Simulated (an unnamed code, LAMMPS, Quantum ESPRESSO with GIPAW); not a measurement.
# 11B and 17O NMR of a model of borate glass

Aim: build a small model, relax it by DFT, and compute the NMR parameters of every atom, sorted by its surroundings. The system is a borate glass of 45 atoms, B18O27.

This is a report of a sequence of runs, with most program output left out.

### Step 1. Melt and quench

A glass has no crystal structure to start from, so one is made by melting and cooling.

9 B2O3 are placed at random in a cube, melted at 3000 K and cooled at 20 K/ps under a pair potential with partial charges, then annealed from 600 K and put through a short minimisation. The parameters are a working set for making starting structures, not a validated force field for this composition.

Input file glass.data:

```
glass

45 atoms
2 atom types

0 8.0978 xlo xhi
0 8.0978 ylo yhi
0 8.0978 zlo zhi

Masses

1 10.810 # B
2 15.999 # O

Atoms # charge

1 1 1.4175 5.6503 3.4771 6.0167
2 1 1.4175 2.7826 1.2668 4.4698
3 1 1.4175 0.2317 2.0920 6.0442
4 1 1.4175 2.7206 6.1875 4.0880
5 1 1.4175 3.0680 6.9082 6.2047
6 1 1.4175 6.1830 7.6105 4.7652
7 1 1.4175 2.0416 3.4525 5.4975
8 1 1.4175 3.0009 5.6601 7.6827
9 1 1.4175 2.6324 3.8012 7.2491
10 1 1.4175 0.1648 5.5225 5.2282
11 1 1.4175 7.5005 1.1416 4.8188
12 1 1.4175 2.5493 7.9645 1.5530
13 1 1.4175 4.1885 8.0572 6.9783
14 1 1.4175 0.0164 1.4702 1.2976
15 1 1.4175 4.8616 0.2768 3.3636
16 1 1.4175 6.1414 3.6232 3.0360
17 1 1.4175 5.7688 0.8789 1.0517
18 1 1.4175 7.5373 6.8970 0.5477
19 2 -0.9450 5.3340 5.5349 4.5737
20 2 -0.9450 2.5169 1.6352 0.8045
21 2 -0.9450 3.6779 6.1780 2.1301
22 2 -0.9450 1.3452 2.9930 1.6259
23 2 -0.9450 7.1210 5.0605 7.2539
24 2 -0.9450 5.4924 7.0289 6.3786
[... 18 lines left out ...]
43 2 -0.9450 6.6286 2.5050 0.8514
44 2 -0.9450 2.2383 2.0216 6.8136
45 2 -0.9450 0.2393 3.3899 0.1109
```

Input file in.glass:

```
units metal
atom_style charge
boundary p p p
read_data glass.data
pair_style hybrid/overlay coul/dsf 0.25 8.0 buck 7.0 pedone 4.0
pair_coeff * * coul/dsf
pair_coeff 1 1 buck 484.4 0.35 0.0 # B-B
pair_coeff 1 1 pedone 0.0 1.0 1.0 20.0 # short-range wall
pair_coeff 1 2 buck 206941.81 0.124 35.0018 # B-O
pair_coeff 1 2 pedone 0.0 1.0 1.0 0.3 # short-range wall
pair_coeff 2 2 buck 9022.79 0.265 85.0921 # O-O
pair_coeff 2 2 pedone 0.0 1.0 1.0 30.0 # short-range wall
neigh_modify every 1 delay 0 check yes one 4000
minimize 1e-6 1e-6 300 3000
reset_timestep 0
timestep 0.001
velocity all create 3000 2127 mom yes rot yes
thermo_style custom step temp pe press vol density
thermo 5000
fix 1 all nvt temp 3000 3000 0.1
run 20000
unfix 1
timestep 0.002
thermo 5625
dump 1 all custom 13500 quench.dump id type xs ys zs
dump_modify 1 sort id
fix 2 all nvt temp 3000 300 0.1
run 67500
unfix 2
undump 1
thermo 2500
fix 3 all nvt temp 600 300 0.1
run 15000
unfix 3

minimize 1e-10 1e-8 2000 20000
write_dump all custom final.dump id type xs ys zs modify sort id
```

The run is started by

```
> lmp -in in.glass -log none -nocite
```

### Step 2. Relaxation by DFT

NMR parameters follow bond lengths and angles closely, so the start is relaxed by DFT first. Cell and atoms are free.

This step: DFT, PBEsol, plane waves, PAW, scalar-relativistic, relaxation; PAW set soft_1 (unnamed code).

Input file input.yaml:

```yaml
crystal:
  lattice:
    - [8.0978, 0.0, 0.0]
    - [0.0, 8.0978, 0.0]
    - [0.0, 0.0, 8.0978]
  atoms:
    - { symbol: B, position: [0.47138, 0.433631, 0.009202] }
    - { symbol: B, position: [0.192819, 0.458342, 0.554512] }
    - { symbol: B, position: [0.975447, 0.994063, 0.499128] }
    - { symbol: B, position: [0.246344, 0.681417, 0.298273] }
    - { symbol: B, position: [0.430456, 0.791422, 0.665362] }
    - { symbol: B, position: [0.729031, 0.147646, 0.645428] }
    - { symbol: B, position: [0.45001, 0.313689, 0.69077] }
    - { symbol: B, position: [0.614513, 0.724415, 0.054557] }
[... 33 atom lines left out ...]
    - { symbol: O, position: [0.536993, 0.656674, 0.660215] }
    - { symbol: O, position: [0.884644, 0.449366, 0.231442] }
    - { symbol: O, position: [0.980795, 0.410385, 0.951086] }
    - { symbol: O, position: [0.100851, 0.251689, 0.17159] }
  symmetry: { detect: false }
kpoints:
  mp_grid: { grid: [2, 2, 2] }
scf:
  occupations: { method: fermi_dirac, width: 0.05 }
hamiltonian:
  xc: pbesol
  pseudopotentials: { kind: paw, paw: { folder: soft_1 }, xc_functional: pbe }
output:
  forces: true
  stress: true
relax:
  f_tol: 0.04
  max_steps: 160
  escape_saddle: false
  cell: { stress_tol: 0.4, fix: [] }
```

The run is started by

```
> dft run input.yaml --threads 4 --pin off --max-ram 14336MiB --backend cpu --events-out ev --progress --plain --runs-dir out
```

Wall time 3.2 min (4 threads of Arm Neoverse V1, shared host); peak memory 2 GiB; 13 min of CPU time.

Step by step:

| step | energy less that of the first step (eV) | largest force component (eV/Å) | pressure (GPa) | volume (Å³) |
| --- | --- | --- | --- | --- |
| 1 | 0.0000 | 1.9880 | -11.64 | 531.01 |
| 2 | -2.5344 | 1.3214 | -4.65 | 520.55 |
| 3 | -3.1763 | 0.9394 | 0.31 | 512.52 |
| 4 | -3.5126 | 0.2809 | -0.21 | 525.91 |
| 5 | -3.7726 | 0.2496 | -0.05 | 513.16 |
| 6 | -3.8966 | 0.2295 | -0.13 | 515.94 |
| 7 | -3.9508 | 0.4624 | -0.86 | 517.28 |
| 8 | -4.0829 | 0.2949 | -0.42 | 517.19 |
| 9 | -4.2057 | 0.1598 | -0.20 | 516.16 |
| 10 | -4.2780 | 0.1537 | -0.08 | 516.08 |
| 11 | -4.2861 | 0.3800 | 0.04 | 514.72 |
| 12 | -4.3013 | 0.0468 | 0.02 | 514.53 |
| 13 | -4.3022 | 0.0097 | 0.00 | 514.54 |
| 14* | -4.3325 | 0.0104 | 0.05 | 514.54 |
| 15 | -4.3252 | 0.0746 | -0.05 | 523.15 |
| 16 | -4.3388 | 0.0215 | 0.00 | 521.20 |
| 17* | -4.3686 | 0.0219 | 0.10 | 521.20 |

Relaxation steps marked * repeat the geometry before them on a plane-wave basis chosen anew for their cell, so energy and pressure can jump there.

| cell as run | before | after | change |
| --- | --- | --- | --- |
| a (Å) | 8.098 | 8.404 | +3.8 % |
| b (Å) | 8.098 | 8.026 | -0.9 % |
| c (Å) | 8.098 | 7.793 | -3.8 % |
| α (°) | 90.00 | 86.77 | -3.6 % |
| β (°) | 90.00 | 88.02 | -2.2 % |
| γ (°) | 90.00 | 83.47 | -7.3 % |
| volume (Å³/atom) | 11.80 | 11.58 | -1.8 % |

The atoms that moved most (Å, as changes of fractional coordinates times the final cell):

```csv
atom,dx,dy,dz,length
O27,0.589,0.694,0.629,1.106
O43,-0.374,0.376,-0.852,1.004
O38,0.784,0.089,0.315,0.850
O45,-0.722,0.057,0.230,0.760
B12,0.630,0.295,0.284,0.752
O19,-0.605,0.084,0.257,0.663
O28,-0.360,0.178,0.493,0.636
O32,0.353,-0.449,-0.277,0.635
```

### Step 3. Electric field gradients

Nuclei with spin above ½ feel the field gradient, which sets the width and offset of their lines. It is a ground-state property, so one SCF run gives it.

This step: DFT, PBEsol, plane waves, PAW, scalar-relativistic, field gradients; PAW set soft_1, on the relaxed atoms.

Input file input.yaml:

```yaml
crystal:
  lattice:
    - [8.38978429, 0.46574992, 0.13323425]
    - [0.46574992, 8.00932743, 0.21932688]
    - [0.13323425, 0.21932688, 7.78927107]
  atoms:
    - { symbol: B, position: [0.49992812, 0.42929405, 0.0210882] }
    - { symbol: B, position: [0.22595791, 0.48302593, 0.5721216] }
[... 37 atom lines left out ...]
    - { symbol: O, position: [0.47308923, 0.89339439, 0.51583969] }
    - { symbol: O, position: [0.4838004, 0.33366152, 0.88499468] }
    - { symbol: O, position: [0.56835776, 0.61751282, 0.62105335] }
    - { symbol: O, position: [0.83889511, 0.50200082, 0.12130309] }
    - { symbol: O, position: [1.02071368, 0.38193655, 0.91225538] }
    - { symbol: O, position: [0.01366449, 0.26308518, 0.20234508] }
  symmetry: { detect: false }
kpoints:
  mp_grid: { grid: [2, 2, 2] }
scf:
  occupations: { method: fixed }
hamiltonian:
  xc: pbesol
  pseudopotentials:
    kind: paw
    frozen_core: stored
    paw: { folder: soft_1 }
    xc_functional: pbe
output:
  forces: true
  stress: true
  efg: { quadrupole_moments_barn: { B: 0.04059, O: -0.02558 } }
  write_density: true
  write_potential: true
  elf: true
  volumetric_format: npy
```

It took 20 s on 4 threads; peak memory 1.9 GiB.

The largest coupling is 7.3 MHz, on O27 (bridging B-O-B).

### Step 4. Ground state in pw.x

gipaw.x reads the ground state of pw.x, so the SCF is repeated there with files that carry the core reconstruction and a tight threshold. One k-point at (¼, ¼, ¼) stands for the zone, which converges faster than Γ at the same cost.

A patched development version of Quantum ESPRESSO. The PAW files were made with ld1.x from the pslibrary 1.0.0 recipes, with GIPAW reconstruction switched on.

Input file scf.in:

```
&control
  calculation = 'scf'
  prefix = 'x'
  outdir = './tmp/'
  pseudo_dir = './'
/
&system
  ibrav = 0
  nat = 45
  ntyp = 2
  ecutwfc = 50
  ecutrho = 330
  nbnd = 108
  nosym = .true.
/
&electrons
  conv_thr = 1.0d-09
  mixing_beta = 0.7
  electron_maxstep = 100
/
ATOMIC_SPECIES
  B 10.810 B.pbesol-n-kjpaw_psl.1.0.0-gipaw.UPF
  O 15.999 O.pbesol-n-kjpaw_psl.1.0.0-gipaw.UPF
CELL_PARAMETERS angstrom
  8.38978429 0.46574992 0.13323425
  0.46574992 8.00932743 0.21932688
  0.13323425 0.21932688 7.78927107
ATOMIC_POSITIONS crystal
  B 0.49992812 0.42929405 0.02108820
  B 0.22595791 0.48302593 0.57212160
  B 1.00688297 1.03173837 0.54452323
  B 0.23441818 0.70400548 0.31452283
  B 0.45242356 0.75041437 0.61591494
  B 0.73424082 0.13455163 0.67116531
  B 0.47144707 0.31510649 0.71312097
  B 0.57282149 0.72266502 0.06457537
[... 33 atom lines left out ...]
  O 0.56835776 0.61751282 0.62105335
  O 0.83889511 0.50200082 0.12130309
  O 1.02071368 0.38193655 0.91225538
  O 0.01366449 0.26308518 0.20234508
K_POINTS crystal
  1
  0.25 0.25 0.25 1
```

The run is started by

```
> mpirun -np 4 pw.x -in scf.in > scf.out
```

### Step 5. Shieldings

Linear response to a magnetic field of long wavelength gives the induced current, and from it the shielding tensor of every atom at once.

Input file nmr.in:

```
&inputgipaw
  job = 'nmr'
  prefix = 'x'
  tmp_dir = './tmp/'
  restart_mode = 'from_scratch'
  verbosity = 'low'
  q_gipaw = 0.01
  spline_ps = .true.
  conv_threshold = 1.0d-12
  use_nmr_macroscopic_shape = .false.
  pawproj(1) = .true.
  pawproj(2) = .true.
/
```

The run is started by

```
> mpirun -np 4 gipaw.x -in nmr.in > nmr.out
```

This build of gipaw.x prints that it isn't audited and that its numbers are no references by themselves.

The f-sum rule, a check on cutoff and mesh, is missed by at most 0.058 electrons on its diagonal, or 0.001 an atom. Its off-diagonal terms don't vanish on a single k-point.

### Step 6. NMR parameters atom by atom

A spectrum shows classes of sites and no single atoms, so each atom is labelled by its neighbours.

The shieldings hold no macroscopic shape term. Neighbours count within bond cut-offs, each next neighbour once, also across a shared edge; Qn counts bridges to any network cation, and angles are those at anions between two network cations; modifiers count anions within a fixed reach (Li 2.6, Na and Ca 3.0, Sr 3.2, Ba 3.4, K 3.45 Å to O), and bonds to H stay out of an anion's mean; (×n) marks like atoms. Qn is a tetrahedron with n bridging anions; a number in brackets is a coordination number. C_Q is for 11B and 17O.

| atom | surroundings | further | mean bond (Å) | bridge angle (°) | σ_iso (ppm) | span (ppm) | C_Q (MHz) | η_Q |
| --- | --- | --- | --- | --- | --- | --- | --- | --- |
| B1 | B[3] | next 3 B | 1.366 | 136 | 76.1 | 11.6 | 2.22 | 0.14 |
| B2 | B[3] | next 3 B | 1.366 | 143 | 78.8 | 11.5 | 2.33 | 0.02 |
| B3 | B[3] | next 3 B | 1.366 | 142 | 77.8 | 12.4 | 2.28 | 0.14 |
| B4 | B[3] | next 3 B | 1.370 | 132 | 75.5 | 20.5 | 2.31 | 0.12 |
| B5 | B[3] | next 3 B | 1.368 | 141 | 76.7 | 9.7 | 2.48 | 0.04 |
| B6 | B[3] | next 3 B | 1.368 | 137 | 76.3 | 5.6 | 2.24 | 0.20 |
| B7 | B[3] | next 3 B | 1.367 | 142 | 77.8 | 8.8 | 2.44 | 0.14 |
| B8 | B[3] | next 3 B | 1.372 | 131 | 74.3 | 4.9 | 2.48 | 0.09 |
| B9 | B[3] | next 3 B | 1.370 | 128 | 73.2 | 15.0 | 2.59 | 0.18 |
| B10 | B[3] | next 3 B | 1.373 | 135 | 74.1 | 5.5 | 2.46 | 0.07 |
| B11 | B[3] | next 3 B | 1.369 | 134 | 74.5 | 9.0 | 2.47 | 0.06 |
| B12 | B[3] | next 3 B | 1.368 | 146 | 78.6 | 11.2 | 2.49 | 0.15 |
| B13 | B[3] | next 3 B | 1.368 | 133 | 73.8 | 9.7 | 2.71 | 0.03 |
| B14 | B[3] | next 3 B | 1.370 | 138 | 75.5 | 7.6 | 2.45 | 0.05 |
| B15 | B[3] | next 3 B | 1.367 | 134 | 76.4 | 10.6 | 2.34 | 0.06 |
| B16 | B[3] | next 3 B | 1.374 | 140 | 75.5 | 10.4 | 2.43 | 0.15 |
| B17 | B[3] | next 3 B | 1.370 | 134 | 74.7 | 10.1 | 2.37 | 0.01 |
| B18 | B[3] | next 3 B | 1.372 | 127 | 71.7 | 7.1 | 2.65 | 0.07 |
| O19 | bridging B-O-B | - | 1.377 | 122 | 135.5 | - | -5.68 | 0.22 |
| O20 | bridging B-O-B | - | 1.377 | 119 | 142.0 | - | -5.60 | 0.31 |
| O21 | bridging B-O-B | - | 1.371 | 131 | 145.9 | - | -5.86 | 0.73 |
| O22 | bridging B-O-B | - | 1.369 | 141 | 151.3 | - | -6.51 | 0.76 |
| O23 | bridging B-O-B | - | 1.377 | 132 | 135.5 | - | -5.96 | 0.66 |
| O24 | bridging B-O-B | - | 1.358 | 142 | 138.7 | - | -6.48 | 0.19 |
| O25 | bridging B-O-B | - | 1.383 | 134 | 138.0 | - | -6.43 | 0.82 |
| O26 | bridging B-O-B | - | 1.372 | 135 | 159.4 | - | -6.14 | 0.75 |
| O27 | bridging B-O-B | - | 1.361 | 157 | 167.9 | - | -7.35 | 0.94 |
| O28 | bridging B-O-B | - | 1.379 | 116 | 138.8 | - | -5.51 | 0.50 |
| O29 | bridging B-O-B | - | 1.366 | 145 | 142.1 | - | -6.72 | 0.43 |
| O30 | bridging B-O-B | - | 1.376 | 133 | 145.5 | - | -6.08 | 0.44 |
| O31 | bridging B-O-B | - | 1.358 | 143 | 163.4 | - | -7.04 | 0.87 |
| O32 | bridging B-O-B | - | 1.367 | 137 | 153.7 | - | -6.54 | 0.66 |
| O33 | bridging B-O-B | - | 1.372 | 133 | 138.2 | - | -6.19 | 0.45 |
| O34 | bridging B-O-B | - | 1.368 | 148 | 129.2 | - | -6.89 | 0.77 |
| O35 | bridging B-O-B | - | 1.376 | 125 | 150.8 | - | 6.89 | 0.79 |
| O36 | bridging B-O-B | - | 1.372 | 133 | 140.3 | - | -6.04 | 0.70 |
| O37 | bridging B-O-B | - | 1.361 | 138 | 156.2 | - | -6.58 | 0.80 |
| O38 | bridging B-O-B | - | 1.366 | 133 | 138.0 | - | -6.08 | 0.97 |
| O39 | bridging B-O-B | - | 1.356 | 141 | 141.3 | - | -6.25 | 0.23 |
| O40 | bridging B-O-B | - | 1.366 | 126 | 141.0 | - | -5.73 | 0.36 |
| O41 | bridging B-O-B | - | 1.364 | 152 | 143.8 | - | -6.80 | 0.26 |
| O42 | bridging B-O-B | - | 1.366 | 150 | 146.3 | - | -6.98 | 0.66 |
| O43 | bridging B-O-B | - | 1.371 | 142 | 147.7 | - | -6.51 | 0.72 |
| O44 | bridging B-O-B | - | 1.375 | 133 | 148.7 | - | -6.35 | 0.43 |
| O45 | bridging B-O-B | - | 1.361 | 139 | 151.4 | - | -6.42 | 0.72 |

Gathered by surroundings (P_Q = |C_Q| (1 + η²/3)^½):

```csv
nucleus,surroundings,atoms,scale,mean (ppm),range (ppm),mean P_Q (MHz)
11B,B[3],18,σ_iso,75.6,71.7 to 78.8,2.43
17O,bridging B-O-B,27,σ_iso,145.6,129.2 to 167.9,6.78
```

### Step 7. What the settings change

One setting is changed on the same model to see how far the values hang on it.

Mean and r.m.s. change of σ_iso (ppm) by element against the run above.

```csv
run,B mean,B r.m.s.,O mean,O r.m.s.
"atoms and cell as quenched, not relaxed by DFT",+4.0,4.5,-4.7,8.7
```

### Step 8. What came out

- non-bridging anions per network cation: 0.00
- share of four-coordinate boron: 0 of 18
- 11B, B with 3 neighbours: 18 atoms, mean σ_iso 75.6 ppm, mean P_Q 2.43 MHz
- 17O, bridging B-O-B: 27 atoms, mean σ_iso 145.6 ppm, mean P_Q 6.78 MHz

What this shows: The 45 atoms fall into 2 classes of surroundings; 11B covers σ_iso 71.7 to 78.8 ppm over B[3]. Over the 18 sites of class B[3], σ_iso rises with the mean bridging angle, by 0.33 ppm for each degree (correlation +0.90). The cell shrank by 1.8 % in volume. With atoms and cell as quenched, not relaxed by DFT the shieldings of O move most, by 8.7 ppm r.m.s. A cell this small, quenched at 20 K/ps, samples local units but gives no reliable shares of them. Strain and the lack of motion tend to raise the couplings of tetrahedral and modifier sites above measured ones. In tests on four oxide crystals this set-up gave field gradients 4 to 9 % above those of a second PAW code at oxygen, and 6 % below at Al in corundum. The response used a single k-point, (¼, ¼, ¼). In tests on three oxide cells of about 25 atoms that left errors of 1 to 3.5 ppm on Si and Al, under 1 ppm on B, Li and H and 5 to 12 ppm on O (r.m.s., against a shifted 2×2×2 mesh); other nuclei were not tested. Spans missed by up to 10 ppm on Si and Al and by tens of ppm on O, so none are given for anions.

[Logs are printed without paths, hosts, clocks, repeated set-up lines and the standing remarks that a program may print on its own settings, such as how far it seeks lower states.]

[Hosts, paths, dates, database ids (printed as entryN), source tags and the programs' standing remarks are cut or masked in the printed files.]

[Where a shifted k mesh is named, it is that of the shielding runs; field gradients and relaxations by the unnamed code can have run on the unshifted mesh.]

[This study's Quantum ESPRESSO runs used a patched development version (8.0dev).]
